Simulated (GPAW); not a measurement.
Records of electronic-structure calculations.

## The basis that the transmission of a Pt chain with a Li atom on top of one atom needs

The cell holds 16 atoms: 15 Pt and 1 Li. Its edges and angles: a = 9.000 Å, b = 9.000 Å, c = 36.000 Å, α = 90.0°, β = 90.0°, γ = 90.0°. Regions: left lead, 7 atoms (7 Pt); channel, 2 atoms (1 Pt and 1 Li); right lead, 7 atoms (7 Pt). Vacuum lies along a and b. The structure is stacked along c, and the current runs across the ab planes.

```
method                                             : GPAW LCAO, PAW setups; Landauer transmission from Green's functions with principal layers (ASE), zero bias (and 1 further level or step)
program                                            : GPAW 26.7.0
settings of one run                                : DZP basis, PBE, grid spacing 0.2 Å, smearing width 0.1 eV, energies (-3, 3, 0.075) eV, broadening 0.0001 eV, 1×1×2 SCF mesh, 10 k-points along the leads, period 12 Å, temperature 77 K, bias (0.1, 0.2, 0.5, 1, 1.5, 2) V
cost                                               : 6 runs, 12 min in all on 1 thread of Intel Xeon Platinum 8488C (Sapphire Rapids), shared host (the runs of this entry)
notes                                              : The geometry was built from estimated bond lengths and not relaxed, so the numbers describe this model structure. The run had no spin polarisation, so a magnetic state, which chains and small molecules with open shells often have, wasn’t tested. Spin-orbit coupling is left out, which matters for the heavy atoms here. The currents use the zero-bias T(E) throughout, which holds only while the bias is small against the distance to the nearest feature.
conductance                                        : 3.82 G₀
transmission at the Fermi level, mean of the spins : 3.82
thermopower                                        : about 0 (under 1.5 μV/K)
```

In the dzp basis the junction conducts 3.82 G₀ at 77 K, with T = 3.82 a spin at the Fermi level; the sz basis reaches that conductance within 10 %. At the Fermi level the three most open eigenchannels pass 1.00, 1.00 and 0.99.

[Logs are printed without paths, hosts, clocks, repeated set-up lines and the standing remarks that a program may print on its own settings, such as how far it seeks lower states.]

[Hosts, paths, dates, database ids (printed as entryN), source tags and the programs' standing remarks are cut or masked in the printed files.]
